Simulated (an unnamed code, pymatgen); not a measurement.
**What does ReSnPb look like in a diffractometer?**

Space group P4/nmm (no. 129, origin choice 1), a = 3.7184 Å, c = 11.7193 Å.

| site | atom | x | y | z |
| --- | --- | --- | --- | --- |
| 2c | Pb | 1/2 | 0 | 0.7070 |
| 2c | Re | 1/2 | 0 | 0.4615 |
| 2a | Sn | 1/2 | 1/2 | 0 |

A made-up structure: cell and coordinates come from a PBE relaxation of a made-up starting structure.

Q: Which lines appear with neutrons of λ = 1.594 Å between 0° and 80°, and how strong are they (lines of intensity 1 or more; no thermal factor)?

```tsv
2θ (°)	d (Å)	I	hkl
7.799	11.7193	43.4	001
15.635	5.8597	15.9	002
23.544	3.9064	6.8	003
25.990	3.5443	28.1	101
31.570	2.9298	26.0	004
34.425	2.6933	55.6	103
35.290	2.6293	25.7	110
36.197	2.5656	100.0	111
38.809	2.3989	10.7	112
39.758	2.3439	2.6	005
40.525	2.3013	65.8	104
42.862	2.1813	9.4	113
47.400	1.9828	8.5	105
48.069	1.9569	2.3	114
48.164	1.9532	2.9	006
50.767	1.8592	54.6	200
51.448	1.8363	4.7	201
53.453	1.7722	6.5	202
54.198	1.7496	55.4	115
56.686	1.6788	5.6	203
56.856	1.6742	9.8	007
57.904	1.6464	13.5	211
61.022	1.5698	33.3	204
61.103	1.5679	2.9	116
62.784	1.5301	40.2	213
62.943	1.5266	4.8	107
66.345	1.4566	4.5	205
66.884	1.4462	58.4	214
68.716	1.4122	1.6	117
71.571	1.3630	28.5	108
71.980	1.3563	9.0	215
72.574	1.3467	6.3	206
74.636	1.3147	31.0	220
75.185	1.3065	2.7	221
76.823	1.2828	3.9	222
77.042	1.2797	21.0	118
79.531	1.2460	3.5	223
79.675	1.2441	24.7	207
```

The strongest lines are 111 at 36.20°, 104 at 40.52° and 214 at 66.88°. These are simulated lines (pymatgen; kinematic powder neutron diffraction, constant wavelength, bound coherent scattering lengths of natural elements, Lorentz factor 1/(sin² θ cos θ), nuclear scattering alone).

Intensity goes as |F|² × multiplicity × Lorentz factor, with F = Σ b exp(−B s²) × Σ exp 2πi(hx + ky + lz) over the elements, s = sin θ/λ (b in fm):

| hkl | s (Å⁻¹) | Pb: b·T × phase sum | Re: b·T × phase sum | Sn: b·T × phase sum | abs F | m | L | I |
| --- | --- | --- | --- | --- | --- | --- | --- | --- |
| 111 | 0.195 | 9.40 × (0.53) | 9.20 × (1.94) | 6.22 × (2.00) | 35.3 | 8 | 10.9 | 100.0 |
| 005 | 0.213 | 9.40 × (-1.95) | 9.20 × (-0.71) | 6.22 × (2.00) | 12.4 | 2 | 9.2 | 2.6 |
| 114 | 0.256 | 9.40 × (-0.94) | 9.20 × (-1.14) | 6.22 × (2.00) | 6.8 | 8 | 6.6 | 2.3 |

For 111, |F| is 71 % of what all atoms in phase would give; for 114 it is 14 %.

What the underlying runs cost (ReSnPb), all on 4 threads of Arm Neoverse V2, shared host:

| program | run | level | atoms | k-mesh | cutoff | wall time |
| --- | --- | --- | --- | --- | --- | --- |
| pymatgen | neutron powder pattern | – | – | – | – | 1.1 s |
| unnamed code | cell relaxation | PBE | 6 | 7×7×4 | 420 eV | 50 s |

[Logs are printed without paths, hosts, clocks, repeated set-up lines and the standing remarks that a program may print on its own settings, such as how far it seeks lower states.]

[A formula made up here can match a known compound.]
